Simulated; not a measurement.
# Scatterers in a linear Pt chain

Which defect blocks the current most, and in which spin?

Method: DFT PBE, plane waves, PAW; relaxation of a chain's period, in the first sound run; inputs show where later runs differ.

### Step 1. Set-up

The cell holds 1 atom: 1 Pt. Cell: a = 7.500 Å, b = 7.500 Å, c = 2.530 Å, α = 90.0°, β = 90.0°, γ = 90.0°. Vacuum lies along a and b. The structure's axis is c.

Structure file:

```cif
data_structure
_symmetry_space_group_name_H-M 'P 1'
_symmetry_Int_Tables_number 1
_cell_length_a 7.5000
_cell_length_b 7.5000
_cell_length_c 2.5296
_cell_angle_alpha 90.000
_cell_angle_beta 90.000
_cell_angle_gamma 90.000
_cell_volume 142.29
loop_
_atom_site_label
_atom_site_type_symbol
_atom_site_fract_x
_atom_site_fract_y
_atom_site_fract_z
_atom_site_occupancy
Pt1 Pt 0.50000 0.50000 0.00000 1
```

### Step 2. Relaxing the period

Band widths follow the bond lengths, so the chain is relaxed first. The atoms and the third cell vector are free; the box across stays fixed as vacuum. Moments are seeded so that a magnetic state can form if it lies lower. A Fermi-Dirac smearing is set since the result may be a metal. The pressure printed is a third of the stress's trace over the whole box, vacuum included; only the stress along the axis is relaxed.

input.yaml reads:

```yaml
crystal:
  lattice:
    - [7.5, 0.0, 0.0]
    - [0.0, 7.5, 0.0]
    - [0.0, 0.0, 2.5296]
  atoms:
    - { symbol: Pt, position: [0.5, 0.5, 0.0], spin: 0.6 }
magnetization:
  spin_polarized: true
kpoints:
  mp_grid: { grid: [1, 1, 32] }
scf:
  occupations: { method: fermi_dirac, width: 0.05 }
hamiltonian:
  xc: pbe
relax:
  cell: { fix: [a, b, alpha, beta, gamma] }
  max_steps: 60
```

Started as:

```
$ dft run input.yaml --threads 4 --pin off --max-ram 8192MiB --backend cpu --events-out ev --progress --plain --runs-dir out
```

Numbers of over 12 decimals in the logs are rounded to 6 here.

The log of the run:

```text
Engine: dft, aarch64-unknown-linux-gnu
Pseudopotentials: kind: paw
Pseudopotential: Pt, paw, valence charge 18, recommended cutoff 420 eV (normal), Pt.paw
Functional definition: PBE
  parameter kappa = 0.804
  parameter beta = 0.066725
  exchange = pbe_x(kappa = kappa, mu = beta*pi^2/3)
  correlation = pbe_c(beta = beta)
Crystal: 1 atoms, lattice volume = 142.290 Å³
Basis set: ecut = 420 eV, 2777 PW (Γ), exchange–correlation on 108×108×36 points (8 copies of the dense FFT grid, shifted against one another)
Bands: 14, of which v1, the nominal top of the filled ones, is band 9 counted from 1 (8 counted from 0)
Symmetry: 16 space group operations
Space group: P4/mmm (ITA 123), of the structure as read, at distance tolerance 5.2e-5 Å
Magnetic group: BNS 123.339 (UNI 999), of the structure as read, at distance tolerance 5.2e-5 Å
k-points: 17 of 32
Non-local potential: Pt, projectors of the file, l = 0: 3, l = 1: 2, l = 2: 2, l = 3: 1
PAW form: soft (Blöchl's): semilocal exchange-correlation on the pseudo side does not see the compensation charge
PAW one-centre angular grid: Pt, 590 points (default); XC on 64 Gauss nodes
Initial density: superposition of atomic densities (neutral atoms: chi_scale 0, normalization atom)
Starting moments: Σ|m| = 0.6 μB on 1 of 1 site
Initial wavefunctions: pseudopotential atomic-orbital guess
Functional: x = pbe(κ = 0.804, μ = 0.219515), c = pbe(β = 0.066725)
iter 1 solved again at ethr=2.84e-3 eV; its pass at ethr=3.10e-3 eV (dr2=5.10e-1 eV) is discarded
SCF iter   1: F=—  HF=-12520.005916 eV  |F-HF|=—  |Δ(HF+E_count)|=         —  Δρ=1.17e-2 (↑1.13e-2 ↓1.17e-2)  dr2=5.11e-1  dr2_m=6.74e-3  M=0.564 μB ∫|m|=0.564 μB  β_m=0.30  ethr=2.84e-3  ⟨swp⟩=1.0  Hψ=3062  notcnv=0
Mixer restart at iter 1: flushing history
preconditioner: auto → LDOS  [metal: Δε(μ)=0.104 eV  Ē_g=7.377 eV  σ=0.050 eV  W_gap=0.46  n_scr=20 (ndim 8)  ℏωp=9.8 eV  f_vac=0.709  D(μ)=3.51/eV (n_scr^D=20)]
spin=Collinear: LDOS preconditioning applied to the charge; magnetization (m = ρ↑ − ρ↓) channel mixes plain (no charge-response kernel on spin).
SCF iter   2: F=—  HF=-12520.052017 eV  |F-HF|=—  |Δ(HF+E_count)|=   4.61e-2  Δρ=7.44e-3 (↑6.92e-3 ↓7.44e-3)  dr2=1.62e-1  dr2_m=4.71e-3  M=0.541 μB ∫|m|=0.542 μB  β_m=0.50  ethr=2.84e-3  ⟨swp⟩=2.1  Hψ=628  notcnv=0
SCF iter   3: F=—  HF=-12520.189926 eV  |F-HF|=—  |Δ(HF+E_count)|=         —  Δρ=5.05e-3 (↑4.55e-3 ↓5.05e-3)  dr2=8.17e-3  dr2_m=2.39e-2  M=0.285 μB ∫|m|=0.285 μB  β_m=0.50  ethr=9.01e-4  ⟨swp⟩=2.2  Hψ=970  notcnv=0
Mixer restart at iter 3: flushing history
SCF iter   4: F=—  HF=-12520.203514 eV  |F-HF|=—  |Δ(HF+E_count)|=   1.36e-2  Δρ=3.54e-3 (↑3.54e-3 ↓3.32e-3)  dr2=2.19e-3  dr2_m=1.35e-2  M=0.219 μB ∫|m|=0.219 μB  β_m=0.70  ethr=4.54e-5  ⟨swp⟩=2.8  Hψ=936  notcnv=0  defer=7
SCF iter   5: F=—  HF=-12520.213314 eV  |F-HF|=—  |Δ(HF+E_count)|=   9.80e-3  Δρ=1.09e-3 (↑6.78e-4 ↓1.09e-3)  dr2=6.82e-4  dr2_m=8.23e-4  M=0.088 μB ∫|m|=0.088 μB  β_m=0.75  ethr=1.22e-5  ⟨swp⟩=2.0  Hψ=943  notcnv=0  defer=8
SCF iter   6: F=—  HF=-12520.213350 eV  |F-HF|=—  |Δ(HF+E_count)|=   3.67e-5  Δρ=5.56e-4 (↑3.57e-4 ↓5.56e-4)  dr2=3.39e-5  dr2_m=2.53e-4  M=0.048 μB ∫|m|=0.048 μB  β_m=0.88  ethr=3.79e-6  ⟨swp⟩=2.1  Hψ=830  notcnv=0  defer=10
SCF iter   7: F=—  HF=-12520.213654 eV  |F-HF|=—  |Δ(HF+E_count)|=   3.04e-4  Δρ=1.55e-4 (↑1.05e-4 ↓1.55e-4)  dr2=1.95e-5  dr2_m=1.59e-5  M=0.012 μB ∫|m|=0.012 μB  β_m=0.87  ethr=1.89e-7  ⟨swp⟩=2.0  Hψ=865  notcnv=0  defer=10
SCF iter   8: F=—  HF=-12520.213621 eV  |F-HF|=—  |Δ(HF+E_count)|=   3.32e-5  Δρ=3.61e-5 (↑2.57e-5 ↓3.61e-5)  dr2=1.06e-6  dr2_m=8.58e-7  M=0.003 μB ∫|m|=0.003 μB  β_m=0.94  ethr=1.08e-7  ⟨swp⟩=2.0  Hψ=695  notcnv=0  defer=10
SCF iter   9: F=—  HF=-12520.213625 eV  |F-HF|=—  |Δ(HF+E_count)|=   4.54e-6  Δρ=1.50e-5 (↑7.51e-6 ↓1.50e-5)  dr2=1.43e-7  dr2_m=9.75e-8  M=0.001 μB ∫|m|=0.001 μB  β_m=0.91  ethr=5.86e-9  ⟨swp⟩=2.0  Hψ=752  notcnv=0  defer=10
SCF iter  10: F=—  HF=-12520.213626 eV  |F-HF|=—  |Δ(HF+E_count)|=   1.77e-7  Δρ=3.03e-6 (↑3.03e-6 ↓2.19e-6)  dr2=3.77e-9  dr2_m=6.88e-9  M=0.000 μB ∫|m|=0.000 μB  β_m=0.96  ethr=7.96e-10  ⟨swp⟩=2.1  Hψ=748  notcnv=0  defer=10
SCF iter  11: F=—  HF=-12520.213626 eV  |F-HF|=—  |Δ(HF+E_count)|=   1.20e-8  Δρ=3.99e-7 (↑3.99e-7 ↓3.68e-7)  dr2=2.04e-10  dr2_m=1.71e-10  M=0.000 μB ∫|m|=0.000 μB  β_m=0.98  ethr=2.10e-11  ⟨swp⟩=2.0  Hψ=788  notcnv=0  defer=10
SCF iter  12: F=-12520.213626 eV  HF=-12520.213626 eV  |F-HF|=1.82e-12  |Δ(HF+E_count)|=  2.20e-10  Δρ=9.66e-8 (↑5.91e-8 ↓9.66e-8)  dr2=7.44e-12  dr2_m=4.02e-12  M=-0.000 μB ∫|m|=0.000 μB  ethr=1.13e-12  ⟨swp⟩=1.0  Hψ=1378  notcnv=0
WARN: the starting moments were not kept: the SCF closed with an absolute magnetisation of 2.9e-6 μB, where they sum to 0.6 μB in size (1 site). That is at most 0.1 of that sum. Measured as dr2_m measures the in/out step, that magnetisation stands 3.3e-12 eV from none, at or under the dr2_threshold of 1.0e-7 eV: it is no larger than a step whose dr2_m would equal this threshold. The system may hold no moment; this SC [...]
SCF 1 converged in 12 iterations: F = -12520.213626 eV  dr2 = 7.44e-12
  greatest PAW one-centre occupation: 1.000 electrons in one spin orbital (limit 2), on the Pt atom at site 0 (counted from 0), in its partial waves of l = 0
relax step   1: F+E_penalty+E_count = -12520.21362560 eV  Δ(F+E_penalty+E_count) = +0.000e0 eV  max|allowed force component| = 0.000e0 eV/Å  Δτ_max = 0.0000 Å  P = -1.938 GPa  Ω = 142.290 Å³  fix = [a, b, alpha, beta, gamma]  reactions: a -0.103, b -0.103 GPa  (12 SCF iters, dr2 threshold 1.00e-7 eV, accepted)
Crystal: 1 atoms, lattice volume = 135.353 Å³
Basis set: ecut = 420 eV, 2625 PW (Γ), exchange–correlation on 108×108×36 points (8 copies of the dense FFT grid, shifted against one another)
Initial density: handed on by an earlier stage of this run
Starting moments: Σ|m| = 0.6 μB on 1 of 1 site; this step starts from the density that it was given
Initial wavefunctions: those handed on with the density
iter 1 solved again at ethr=2.70e-5 eV; its pass at ethr=3.10e-3 eV (dr2=4.86e-3 eV) is discarded
SCF iter   1: F=—  HF=-12520.399094 eV  |F-HF|=—  |Δ(HF+E_count)|=         —  Δρ=1.53e-3 (↑1.53e-3 ↓1.12e-3)  dr2=4.72e-3  dr2_m=1.10e-4  M=0.021 μB ∫|m|=0.021 μB  β_m=0.65  ethr=2.70e-5  ⟨swp⟩=1.6  Hψ=3393  notcnv=0
preconditioner: auto → LDOS  [metal: Δε(μ)=0.053 eV  Ē_g=7.984 eV  σ=0.050 eV  W_gap=0.24  n_scr=8 (ndim 8)  ℏωp=10.1 eV  f_vac=0.710  D(μ)=1.68/eV (n_scr^D=8)]
[...]
iter 6 did not close the SCF: its close was put off for a magnetic moment that had not settled (scf_convergence_deferred on its scf_iter line)
SCF iter   6: F=-12520.409228 eV  HF=-12520.409228 eV  |F-HF|=6.71e-9  |Δ(HF+E_count)|=   4.08e-8  Δρ=1.72e-6 (↑1.72e-6 ↓1.29e-6)  dr2=1.00e-9  dr2_m=2.29e-9  M=0.000 μB ∫|m|=0.000 μB  β_m=0.90  ethr=5.56e-10  ⟨swp⟩=2.1  Hψ=1579  notcnv=0
iter 7 did not close the SCF: its close was put off for a magnetic moment that had not settled (scf_convergence_deferred on its scf_iter line)
SCF iter   7: F=-12520.409228 eV  HF=-12520.409228 eV  |F-HF|=3.46e-11  |Δ(HF+E_count)|=   8.11e-9  Δρ=1.98e-7 (↑1.68e-7 ↓1.98e-7)  dr2=2.00e-11  dr2_m=2.86e-11  M=0.000 μB ∫|m|=0.000 μB  β_m=0.95  ethr=5.58e-12  ⟨swp⟩=1.0  Hψ=1411  notcnv=0
SCF iter   8: F=-12520.409228 eV  HF=-12520.409228 eV  |F-HF|=5.46e-12  |Δ(HF+E_count)|=  4.73e-11  Δρ=3.96e-8 (↑3.96e-8 ↓1.89e-8)  dr2=1.30e-12  dr2_m=6.59e-13  M=0.000 μB ∫|m|=0.000 μB  ethr=1.00e-12  ⟨swp⟩=1.0  Hψ=1108  notcnv=0
the starting moments were not kept: the SCF closed with an absolute magnetisation of 1.3e-6 μB, where they sum to 0.6 μB in size (1 site). That is at most 0.1 of that sum. Measured as dr2_m measures the in/out step, that magnetisation stands 7.5e-13 eV from none, at or under the dr2_threshold of 1.0e-7 eV: it is no larger than a step whose dr2_m would equal this threshold.
SCF 3 converged in 8 iterations: F = -12520.409228 eV  dr2 = 1.30e-12
relax step   3: F+E_penalty+E_count = -12520.40922775 eV  Δ(F+E_penalty+E_count) = -1.225e-2 eV  max|allowed force component| = 0.000e0 eV/Å  Δτ_max = 0.0000 Å  P = +0.614 GPa  Ω = 130.138 Å³  energy of the carried Pulay correction = +1.420e-3 eV  fix = [a, b, alpha, beta, gamma]  reactions: a -0.103, b -0.103 GPa  (8 SCF iters, dr2 threshold 1.00e-7 eV, accepted)
[...]
relax step   4: F+E_penalty+E_count = -12520.42194182 eV  Δ(F+E_penalty+E_count) = -1.271e-2 eV  max|allowed force component| = 0.000e0 eV/Å  Δτ_max = 0.0000 Å  P = -0.081 GPa  Ω = 132.273 Å³  energy of the carried Pulay correction = +1.169e-3 eV  fix = [a, b, alpha, beta, gamma]  reactions: a -0.104, b -0.104 GPa  (7 SCF iters, dr2 threshold 1.00e-7 eV, accepted)
Basis set: ecut = 420 eV, 2583 PW (Γ), exchange–correlation on 108×108×32 points (8 copies of the dense FFT grid, shifted against one another)
Initial wavefunctions: pseudopotential atomic-orbital guess (no wavefunctions were taken with the density)
iter 1 solved again at ethr=3.65e-7 eV; its pass at ethr=3.10e-3 eV (dr2=6.57e-5 eV) is discarded
SCF iter   1: F=—  HF=-12520.420653 eV  |F-HF|=—  |Δ(HF+E_count)|=         —  Δρ=7.94e-5 (↑7.94e-5 ↓7.94e-5)  dr2=6.37e-6  dr2_m=1.66e-11  M=-0.000 μB ∫|m|=0.000 μB  β_m=0.65  ethr=3.65e-7  ⟨swp⟩=3.2  Hψ=3826  notcnv=0
preconditioner: auto → LDOS  [metal: Δε(μ)=0.084 eV  Ē_g=8.251 eV  σ=0.050 eV  W_gap=0.37  n_scr=8 (ndim 8)  ℏωp=10.2 eV  f_vac=0.711  D(μ)=1.55/eV (n_scr^D=8)]
spin=Collinear: LDOS preconditioning applied to the charge; magnetization (m = ρ↑ − ρ↓) channel mixes plain (no charge-response kernel on spin).
SCF iter   2: F=—  HF=-12520.420658 eV  |F-HF|=—  |Δ(HF+E_count)|=   5.02e-6  Δρ=2.55e-5 (↑2.55e-5 ↓2.55e-5)  dr2=4.89e-7  dr2_m=3.78e-12  M=-0.000 μB ∫|m|=0.000 μB  β_m=0.57  ethr=3.54e-8  ⟨swp⟩=2.2  Hψ=775  notcnv=0
SCF iter   3: F=—  HF=-12520.420659 eV  |F-HF|=—  |Δ(HF+E_count)|=   6.06e-7  Δρ=6.44e-6 (↑6.44e-6 ↓6.43e-6)  dr2=4.00e-8  dr2_m=8.86e-13  M=-0.000 μB ∫|m|=0.000 μB  β_m=0.73  ethr=2.72e-9  ⟨swp⟩=2.3  Hψ=690  notcnv=0
SCF iter   4: F=—  HF=-12520.420659 eV  |F-HF|=—  |Δ(HF+E_count)|=   1.24e-7  Δρ=9.43e-7 (↑9.42e-7 ↓9.43e-7)  dr2=2.40e-9  dr2_m=1.07e-13  M=-0.000 μB ∫|m|=0.000 μB  β_m=0.69  ethr=2.22e-10  ⟨swp⟩=2.1  Hψ=660  notcnv=0
SCF iter   5: F=—  HF=-12520.420659 eV  |F-HF|=—  |Δ(HF+E_count)|=   5.64e-9  Δρ=2.45e-7 (↑2.38e-7 ↓2.45e-7)  dr2=1.65e-10  dr2_m=3.50e-14  M=-0.000 μB ∫|m|=0.000 μB  β_m=0.67  ethr=1.33e-11  ⟨swp⟩=2.6  Hψ=794  notcnv=0
SCF iter   6: F=—  HF=-12520.420659 eV  |F-HF|=—  |Δ(HF+E_count)|=   4.86e-8  Δρ=3.34e-8 (↑3.20e-8 ↓3.34e-8)  dr2=1.19e-12  dr2_m=6.02e-15  M=-0.000 μB ∫|m|=0.000 μB  β_m=0.72  ethr=1.00e-12  ⟨swp⟩=2.3  Hψ=752  notcnv=0
SCF iter   7: F=-12520.420659 eV  HF=-12520.420659 eV  |F-HF|=1.82e-12  |Δ(HF+E_count)|=  1.82e-12  Δρ=7.46e-9 (↑7.46e-9 ↓6.78e-9)  dr2=1.30e-13  dr2_m=5.31e-16  M=-0.000 μB ∫|m|=0.000 μB  ethr=1.00e-12  ⟨swp⟩=3.8  Hψ=1808  notcnv=0
the starting moments were not kept: the SCF closed with an absolute magnetisation of 3.7e-8 μB, where they sum to 0.6 μB in size (1 site). That is at most 0.1 of that sum. Measured as dr2_m measures the in/out step, that magnetisation stands 6.4e-16 eV from none, at or under the dr2_threshold of 1.0e-11 eV: it is no larger than a step whose dr2_m would equal this threshold.
SCF 5 converged in 7 iterations: F = -12520.420659 eV  dr2 = 1.30e-13
relax step   5: F+E_penalty+E_count = -12520.42065865 eV  Δ(F+E_penalty+E_count) = +1.283e-3 eV  max|allowed force component| = 0.000e0 eV/Å  Δτ_max = 0.0000 Å  P = -0.081 GPa  Ω = 132.273 Å³  fix = [a, b, alpha, beta, gamma]  reactions: a -0.102, b -0.102 GPa  stress off target by 3.75e-2 GPa on what of the cell is left free  SCF on the basis re-selected at this cell (its energy is not comparable with the rows above)  (7 SCF iters)
basis re-selected at this cell: Δ(F+E_penalty+E_count) = +1.283e-3 eV, ΔP = +0.001 GPa vs the last step (what re-selecting the basis moved, of the pressure what is left beyond the Pulay correction that the steps carried, after the strain that the cell walked since its last selection, with what the two solves' SCF thresholds leave and, on support functions, any second-order correction that the steps lacked; it is no measure of the basis error at this ecutwfc). The dense FFT grid was sized anew with the basis: this SCF ran on 54×54×16 points, the steps before it on 54×54×18, so part of this shift can come from that change (see relax.cell in the input reference). [rest of the remark cut]
SCF converged after 7 iterations
Magnetization: -0.0000 μB (9.0000 up, 9.0000 down)
Absolute magnetization: 0.0000 μB (∫|ρ↑−ρ↓|, with the PAW one-centre terms)
Spin contamination: 0.0000 ħ² per cell (⟨S²⟩ above its minimum at these occupations)
Per-site moments (μB) at R_I (Å): [(-2.701743260062344e-8, 0.970000)]
Free energy (F): -12520.420659 eV
Harris-Foulkes:  -12520.420659 eV  (|F-HF|=1.82e-12)
Internal energy: -12520.408357 eV  (E = F + TS)
E sigma→0 (E₀):  -12520.414508 eV
Entropy (-TS):   -0.012301 eV (-12.301 meV/atom)
Fermi energy:    -2.799117 eV
--- Per-component energies (eV) ---
  E_band       = -575.901414
  E_kinetic    = 636.562105
  E_local      = -5406.788342  (includes V_loc(G=0)·N_el)
  E_nonlocal   = 201.842073
  E_hartree    = 2291.274949
  E_xc         = -259.005856
  E_vxc        = -298.766165  (∫ρ·V_xc dr)
  E_paw        = -9455.307257  (= ΣΔE_a)
  E_vpaw       = -291.301165  (= ΣTr[D̂ρ^β])
  E_aug_tail   = 0.000199  (compensation charges beyond the density's cutoff)
  E_ewald      = -528.986228
  E_smearing   = -0.012301  (= −TS)
  E_closure    = 0.000000  (closes the sum)
  Σ components = -12520.420659   (vs F -12520.420659, Δ=0.00e0)
--- Forces (eV/Å), atoms counted from 1 ---
  atom   1  Pt     0.00000000     0.00000000     0.00000000
  max |Σ_I F_I| component: 2.02e-28 eV/Å
--- Stress (GPa, compression-positive) ---
       -0.102381       0.000000       0.000000
        0.000000      -0.102381       0.000000
        0.000000       0.000000      -0.037548
  P = ⅓ Tr σ = -0.0808 GPa (-0.808 kbar)
--- Relaxed structure (4 steps of the walk, 4 accepted, 1 SCFs on fresh bases) ---
  F+E_penalty+E_count = -12520.42065865 eV   max|allowed force component| = 0.000e0 eV/Å   (the final SCF, on the basis selected at the relaxed cell)
  cell:  # Å, volume = 132.2728 Å³
    - [7.5, 0.0, 0.0]
    - [0.0, 7.5, 0.0]
    - [0.0, 0.0, 2.351516]
  atoms:
    - { symbol: Pt, position: [0.5, 0.5, 0.0] }
```

Wall time 7.1 s (4 threads of Arm Neoverse V1, shared host); peak memory 0.4 GiB.

Relaxation path:

```csv
step,energy less that of the first step (eV),largest force component (eV/Å),pressure (GPa),volume (Å³)
1,0.0000,0.0000,-1.94,142.29
2,-0.1833,0.0000,-0.87,135.35
3,-0.1956,0.0000,0.61,130.14
4,-0.2083,0.0000,-0.08,132.27
5*,-0.2070,0.0000,-0.08,132.27
```

Relaxation steps marked * repeat the geometry before them on a plane-wave basis chosen anew for their cell, so energy and pressure can jump there.

```csv
cell as run,before,after,change
c (Å),2.530,2.352,-7.0 %
```

The relaxed structure:

```cif
data_structure
_symmetry_space_group_name_H-M 'P 1'
_symmetry_Int_Tables_number 1
_cell_length_a 7.5000
_cell_length_b 7.5000
_cell_length_c 2.3515
_cell_angle_alpha 90.000
_cell_angle_beta 90.000
_cell_angle_gamma 90.000
_cell_volume 132.27
loop_
_atom_site_label
_atom_site_type_symbol
_atom_site_fract_x
_atom_site_fract_y
_atom_site_fract_z
_atom_site_occupancy
Pt1 Pt 0.50000 0.50000 0.00000 1
```

This step gave:

```
energy at zero smearing    : -12520.4145 eV
cell length along the wire : 2.352 Å
```

The cell's length comes to 2.352 Å with no moment.

[end of part 1 of 4]

[Logs are printed without paths, hosts, clocks, repeated set-up lines and the standing remarks that a program may print on its own settings, such as how far it seeks lower states.]

[Hosts, paths, dates, database ids (printed as entryN), source tags and the programs' standing remarks are cut or masked in the printed files.]
